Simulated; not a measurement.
# Quasiparticle gap of MoSSe/MoSSe (bilayer of trigonal-prismatic sheets)

Aim: the quasiparticle gap of MoSSe/MoSSe (bilayer of trigonal-prismatic sheets), starting from PBE.

Main program and level: unnamed code; PBE, then G0W0 on it, plane waves, PAW.

Report form: the programs' logs are mostly left out.

### Step 1. Starting point

The cell holds 6 atoms: 2 Mo, 2 S and 2 Se. Its edges and angles: a = 3.214 Å, b = 3.214 Å, c = 42.100 Å, α = 90.0°, β = 90.0°, γ = 120.0°. Regions: layer 1 (MoSSe), 3 atoms (1 Mo, 1 S and 1 Se); layer 2 (MoSSe), 3 atoms (1 Mo, 1 S and 1 Se). Vacuum lies along c.

The structure was relaxed with PBE-D3(BJ). The runs that relaxed it are not among those shown. The Coulomb interaction is cut off across the vacuum.

### Step 2. Bands along the symmetry lines

Levels along a band path and on the mesh show where this functional puts the band edges.

This step: DFT, PBE, plane waves, PAW; PAW set soft_1.

input.yaml reads:

```yaml
crystal:
  lattice:
    - [3.2141759517, 0.0, 0.0]
    - [-1.6070879759, 2.7835580264, 0.0]
    - [0.0, 0.0, 42.1]
  atoms:
    - { symbol: Mo, position: [0.3333333333, 0.6666666667, 0.4283084347] }
    - { symbol: S, position: [0.6666666667, 0.3333333333, 0.4647256237] }
    - { symbol: Se, position: [0.6666666667, 0.3333333333, 0.3877092541] }
    - { symbol: Mo, position: [0.6666666667, 0.3333333333, 0.5758482621] }
    - { symbol: S, position: [0.3333333333, 0.6666666667, 0.6122907459] }
    - { symbol: Se, position: [0.3333333333, 0.6666666667, 0.5352628189] }
  periodic: [true, true, false]
kpoints:
  mp_grid: { grid: [9, 9, 1] }
  band_path:
    path:
      - [0, 0, 0]
      - [0.5, 0, 0]
      - [0.3333333333333, 0.3333333333333, 0]
      - [0, 0, 0]
    npoints: 10
hamiltonian:
  xc: pbe
  pseudopotentials: { kind: paw, paw: { folder: soft_1 } }
scf:
  occupations: { method: fermi_dirac, width: 0.02 }
  n_extra_bands: 6
output:
  eigenvalues: true
  write_density: true
  write_potential: true
  elf: true
  volumetric_format: npy
```

Started as:

```sh
dft run input.yaml --threads 4 --pin off --max-ram 17510MiB --backend cpu --events-out ev --progress --plain --runs-dir out
```

Wall time 11 s (4 threads of Intel Xeon Platinum 8375C at 2.90GHz (Ice Lake), shared host); peak memory 0.89 GiB.

This step gave:

| Quantity | Value |
| --- | --- |
| filled bands | 36 |
| gap | 0.8709 eV |
| valence top at | Γ |
| conduction bottom at | k = (0.167, 0.167, 0.000) |
| least direct gap | 1.050 eV |
| cell height | 42.1 Å |
| thickness between outer atoms | 9.455 Å |
| ionisation potential (top face) | 5.840 eV |
| electron affinity (top face) | 4.969 eV |

Over mesh and path the gap is 0.871 eV, from k = Γ to k = (0.167, 0.167, 0.000). The least direct gap found is 1.050 eV, at k = (0.333, 0.333, 0.000). On the 9×9×1 mesh alone the same run gives 0.878 eV, so that mesh misses an edge of PBE: 0.878 − 0.871 = +0.007 eV. The program's warnings for this run: xc potential rough in thin density.

The electronic bands at the labelled points (eV, zero at the top of the highest nominally filled band):

| point | band 33 | band 34 | band 35 | band 36 | band 37 | band 38 | band 39 | band 40 |
| --- | --- | --- | --- | --- | --- | --- | --- | --- |
| Γ | -1.30 | -1.30 | -0.62 | 0.00 | 2.06 | 2.06 | 2.42 | 2.42 |
| halfway | -1.68 | -1.54 | -1.38 | -0.85 | 1.12 | 1.57 | 1.77 | 2.23 |
| M | -1.50 | -1.47 | -0.85 | -0.81 | 1.39 | 1.77 | 2.03 | 2.46 |
| halfway | -2.42 | -2.08 | -1.05 | -0.40 | 1.26 | 1.88 | 2.09 | 2.38 |
| K | -2.79 | -2.30 | -0.81 | -0.17 | 0.88 | 1.52 | 1.87 | 2.57 |
| halfway | -1.92 | -1.41 | -1.33 | -0.76 | 0.87 | 1.48 | 1.57 | 2.06 |
| Γ | -1.30 | -1.30 | -0.62 | 0.00 | 2.06 | 2.06 | 2.42 | 2.42 |

Valence density in the ca plane at fractional y = 0.333, with atoms of S and Se and Mo within 0.2 Å of it. It is the smooth field of the valence electrons, not physical close to the nuclei.

Values in e/Å³, 5 rows by 16 columns, each cell a mean:
```
 0  0  0  0  0  3  1  0  1  1  0  0  0  3  1  0
 0  0  0  0  0 21  2  0  1  1  0  0  1  6  2  0
 0  0  0  0  0  3  1  0  1  1  0  0  0  3  1  0
 0  0  0  0  0  0  0  1  0  0  0  0  0  0  0  0
 0  0  0  0  0  0  0  1  0  0  0  0  0  0  0  0
```
Columns run along c (16.0 Å, from fractional 0.26 to 0.64 of the cell), rows up along a (3.2 Å). Atoms in or near the plane, at fractional coordinates: S at (0.46, 0.67), Se at (0.39, 0.67), Mo at (0.58, 0.67).

ELF in the ca plane at fractional y = 0.333, with atoms of S and Se and Mo within 0.2 Å of it. It is the smooth field of the valence electrons, not physical close to the nuclei.

Values, 5 rows by 16 columns, each cell a mean:
```
0.00 0.00 0.00 0.00 0.04 0.42 0.80 0.67 0.43 0.43 0.72 0.67 0.14 0.41 0.38 0.51
0.00 0.00 0.00 0.00 0.08 0.60 0.83 0.31 0.46 0.49 0.24 0.82 0.08 0.17 0.51 0.60
0.00 0.00 0.00 0.00 0.04 0.43 0.80 0.66 0.43 0.44 0.71 0.68 0.14 0.40 0.39 0.52
0.00 0.00 0.00 0.00 0.00 0.07 0.31 0.44 0.25 0.26 0.42 0.19 0.42 0.68 0.42 0.29
0.00 0.00 0.00 0.00 0.00 0.05 0.28 0.42 0.24 0.24 0.39 0.17 0.43 0.70 0.42 0.29
```
Columns run along c (16.0 Å, from fractional 0.22 to 0.60 of the cell), rows up along a (3.2 Å). Atoms in or near the plane, at fractional coordinates: S at (0.46, 0.67), Se at (0.39, 0.67), Mo at (0.58, 0.67).

### Step 3. One-shot GW

G0W0 replaces the xc potential by a self-energy built once from the orbitals of the start. Levels are corrected in the window of bands that the input names, at points of the mesh.

This step: G0W0 on PBE, plane waves, PAW; PAW set soft_1.

input.yaml, the sections that differ from step 2:

```yaml
kpoints:
  mp_grid: { grid: [6, 6, 1] }
scf:
  occupations: { method: fixed }
  convergence: { dr2_threshold: 1.0e-10 }
gw:
  n_empty_bands: 555
  ecut_chi: 75.0
  qp_bands: [v2, c2]
  qp_kpoints: band_edges
  screening: { model: contour_deformation }
# crystal, hamiltonian: as in step 2
# output: removed
```

The job ended after 9 min (4 threads; peak memory 7 GiB; 32 min of CPU time).

Numbers from this step:

- bands summed: 591
- plane waves in the screening matrix: 539
- q-points in the mesh: 36
- G0W0 gap over the corrected points: 1.341 eV
- k of the valence top: 0, 0, 0
- k of the conduction bottom: 0.1667, 0.1667, 0
- starting gap on the mesh: 0.8740 eV
- Z at the valence top: 0.7256
- Z at the conduction bottom: 0.7327
- least direct G0W0 gap over the corrected points: 1.619 eV

Over all 7 irreducible mesh points the G0W0 gap is 1.341 eV, from k = Γ to k = (0.167, 0.167, 0.000). The PBE gap of this run on the mesh is 0.874 eV. The two states that bound the G0W0 gap lie that far apart at the start, so the correction of the gap is 1.341 − 0.874 = +0.467 eV. The start of this run differs from the step before in mesh (9×9×1 and 6×6×1). The program's warnings for this run: eigensolver not converged; metallic iterate.

Labels follow the order of the start: v1 is the top filled band, c1 the lowest empty one; levels that stay degenerate share a row, the window can cut a multiplet, doubted levels are not marked in this list, bands outside the window were not corrected, and the list may be a part of the corrected levels. Levels before and after the correction, in eV, zero at the valence-band top of each column:

|  | conduction bottom | valence top |
| --- | --- | --- |
| Kohn-Sham | 0.87 | 0.00 |
| G0W0 | 1.34 | 0.00 |

|  | level | occupation | energy (eV) |
| --- | --- | --- | --- |
| Kohn-Sham | Γ v2 | 2 | -0.624 |
| Kohn-Sham | Γ v1 | 2 | 0.000 |
| Kohn-Sham | Γ c1-c2 | 0 | 2.062 |
| Kohn-Sham | (0.167 0.167 0) v2 | 2 | -1.335 |
| Kohn-Sham | (0.167 0.167 0) v1 | 2 | -0.764 |
| Kohn-Sham | (0.167 0.167 0) c1 | 0 | 0.874 |
| Kohn-Sham | (0.167 0.167 0) c2 | 0 | 1.477 |
| G0W0 | Γ v2 | 2 | -0.743 |
| G0W0 | Γ v1 | 2 | 0.000 |
| G0W0 | Γ c1-c2 | 0 | 2.615 |
| G0W0 | (0.167 0.167 0) v2 | 2 | -1.578 |
| G0W0 | (0.167 0.167 0) v1 | 2 | -0.834 |
| G0W0 | (0.167 0.167 0) c1 | 0 | 1.341 |
| G0W0 | (0.167 0.167 0) c2 | 0 | 2.027 |

The parts of the quasiparticle energy for the two states that bound the G0W0 gap, in eV on the run's own scale (QP = start + Σx + Σc − Vxc, with Σc at the quasiparticle energy):

| edge | k | band | start | Σx | Σc | Vxc | Z | QP |
| --- | --- | --- | --- | --- | --- | --- | --- | --- |
| valence top | Γ | 36 | −5.139 | −19.208 | 0.769 | −18.497 | 0.726 | −5.081 |
| conduction bottom | (0.167, 0.167, 0.000) | 37 | −4.265 | −13.614 | −3.577 | −17.716 | 0.733 | −3.740 |

### Step 4. Spin-orbit coupling in PBE

This run has two-component orbitals with spin-orbit coupling.

This step: DFT, PBE with spin-orbit coupling, plane waves, PAW; PAW set soft_1.

input.yaml, as its differences from that of step 3:

```diff
@@ -14,14 +14,24 @@
 kpoints:
-  mp_grid: { grid: [6, 6, 1] }
+  mp_grid: { grid: [9, 9, 1] }
+  band_path:
+    path:
+      - [0.0, 0.0, 0.0]
+      - [0.5, 0.0, 0.0]
+      - [0.3333333333, 0.3333333333, 0.0]
+      - [0.1666666667, 0.1666666667, 0.0]
+    npoints: 1
 hamiltonian:
   xc: pbe
-  pseudopotentials: { kind: paw, paw: { folder: soft_1 } }
+  pseudopotentials: { kind: paw_fr, paw: { folder: soft_1 } }
 scf:
-  occupations: { method: fixed }
-  convergence: { dr2_threshold: 1.0e-10 }
-gw:
-  n_empty_bands: 555
-  ecut_chi: 75.0
-  qp_bands: [v2, c2]
-  qp_kpoints: band_edges
-  screening: { model: contour_deformation }
+  occupations: { method: fermi_dirac, width: 0.02 }
+  n_extra_bands: 12
+magnetization:
+  noncollinear: true
+  spin_orbit: true
+output:
+  eigenvalues: true
+  write_density: true
+  write_potential: true
+  elf: true
+  volumetric_format: npy
```

It took 51 s on 4 threads; peak memory 2.6 GiB.

This step gave:

| Item | Value |
| --- | --- |
| gap | 0.8547 eV |
| valence top at | Γ |
| conduction bottom at | k = (0.167, 0.167, 0.000) |
| least direct gap | 0.9571 eV |
| cell height | 42.1 Å |
| thickness between outer atoms | 9.455 Å |
| ionisation potential (top face) | 5.832 eV |
| electron affinity (top face) | 4.977 eV |

Over mesh and listed points the gap is 0.855 eV, from k = Γ to k = (0.167, 0.167, 0.000). The least direct gap found is 0.957 eV, at k = (0.333, 0.333, 0.000). On the 9×9×1 mesh alone the same run gives 0.861 eV, so that mesh misses an edge of PBE+SOC: 0.861 − 0.855 = +0.006 eV. PBE+SOC against PBE: 0.855 − 0.871 = −0.016 eV, with the same mesh, set of files (read in its fully relativistic form for the spin-orbit run) and cutoff, and both edges at the same k points. The spin-orbit run sees mesh and listed points alone, so its gap is an upper bound: the coupling can move an edge off these points, the more so as this crystal has no centre of inversion, and the change over the zone, its sign included where it is small, is not known. The program's warnings for this run: xc potential rough in thin density.

### Step 5. The runs together

Each gap is the least one over the points named; times are wall times on shared hosts, not benchmarks. A G0W0 time includes the run's own self-consistent start. Runs with listed points see these and the mesh alone, so an edge that moves elsewhere is missed. Rows marked * are further runs, not shown as steps, whose inputs differ from the G0W0 step on the same start in the columns given; solver thresholds can differ too.

| level | mesh | files, cutoff | bands summed, screening | points | gap (eV) | valence top | conduction bottom | least direct gap (eV) | time |
| --- | --- | --- | --- | --- | --- | --- | --- | --- | --- |
| PBE | 9×9×1 | soft_1 PAW, 420 eV | - | mesh and path | 0.871 | Γ | (0.167, 0.167, 0.000) | 1.050 | 11 s |
| PBE+SOC | 9×9×1 | soft_1 PAW, 420 eV | - | mesh and listed points | 0.855 | Γ | (0.167, 0.167, 0.000) | 0.957 | 51 s |
| G0W0@PBE* | 6×6×1 | soft_1 PAW, 420 eV | 260, 41 eV | all 7 irreducible mesh points | 1.295 | Γ | (0.167, 0.167, 0.000) | 1.642 | 95 s |
| G0W0@PBE | 6×6×1 | soft_1 PAW, 420 eV | 591, 75 eV | all 7 irreducible mesh points | 1.341 | Γ | (0.167, 0.167, 0.000) | 1.619 | 9 min |

### Step 6. Summary of results

```json
{
  "PBE gap over mesh and path": "0.871 eV, from k = Γ to k = (0.167, 0.167, 0.000)",
  "G0W0@PBE gap over all 7 irreducible mesh points": "1.341 eV, from k = Γ to k = (0.167, 0.167, 0.000)",
  "PBE+SOC gap over mesh and listed points": "0.855 eV",
  "GW settings": "6×6×1 mesh, 555 empty bands, screening to 75 eV, PAW set soft_1 files",
  "known limits": "finite bands, screening cutoff and k mesh; no spin-orbit coupling in G0W0"
}
```

**Reading.** Over all 7 irreducible mesh points the G0W0 gap is 1.341 eV, from k = Γ to k = (0.167, 0.167, 0.000). The PBE gap of this run on the mesh is 0.874 eV. The two states that bound the G0W0 gap lie that far apart at the start, so the correction of the gap is 1.341 − 0.874 = +0.467 eV. The valence state moves by −5.081 − (−5.139) = +0.058 eV and the conduction state by −3.740 − (−4.265) = +0.525 eV, on the run's own scale; with 260 bands the edge states move by +0.394 and +0.815 eV, so the split between the edges depends on the bands and cutoff. Both edges that PBE shows over mesh and path lie at k points where levels were corrected. Levels at other points were not corrected, so a lower G0W0 gap elsewhere in the zone is not ruled out. From 260 bands and 41 eV to 591 bands and 75 eV the gap moves by 1.341 − 1.295 = +0.046 eV; bands and screening cutoff rise together, so their parts are not told apart. Two runs can't test a law of convergence, so the limit is not known. PBE+SOC against PBE: 0.855 − 0.871 = −0.016 eV, with the same mesh, set of files (read in its fully relativistic form for the spin-orbit run) and cutoff, and both edges at the same k points. The spin-orbit run sees mesh and listed points alone, so its gap is an upper bound: the coupling can move an edge off these points, the more so as this crystal has no centre of inversion, and the change over the zone, its sign included where it is small, is not known. What spin-orbit coupling does to the G0W0 levels was not computed, so no sum with the G0W0 gap is formed. For the G0W0 step: the program's warnings for this run: eigensolver not converged; metallic iterate. For the further run with 260 bands on the 6×6×1 mesh, the program warns: metallic iterate. The G0W0 runs are scalar-relativistic. No pair of G0W0 runs that differ in the mesh alone is shown (6×6×1 is a supercell whose nearest images lie 19 Å apart), so the error from the mesh is not known here. G0W0 is shown with one set of atomic data (soft_1 PAW), so the error from the files is not known here.

[Paths, hosts, dates, memory and timing lines, banners, echoed tables and standing remarks are left out of the program output.]

[Logs are printed without paths, hosts, clocks, repeated set-up lines and the standing remarks that a program may print on its own settings, such as how far it seeks lower states.]

[Runs of the session that timed out or met a known fault of the program may be left out.]

[Cells called generated may have been cut or substituted from an entry of the Crystallography Open Database or the Materials Project.]

[Hosts, paths, dates, database ids (printed as entryN), source tags and the programs' standing remarks are cut or masked in the printed files.]
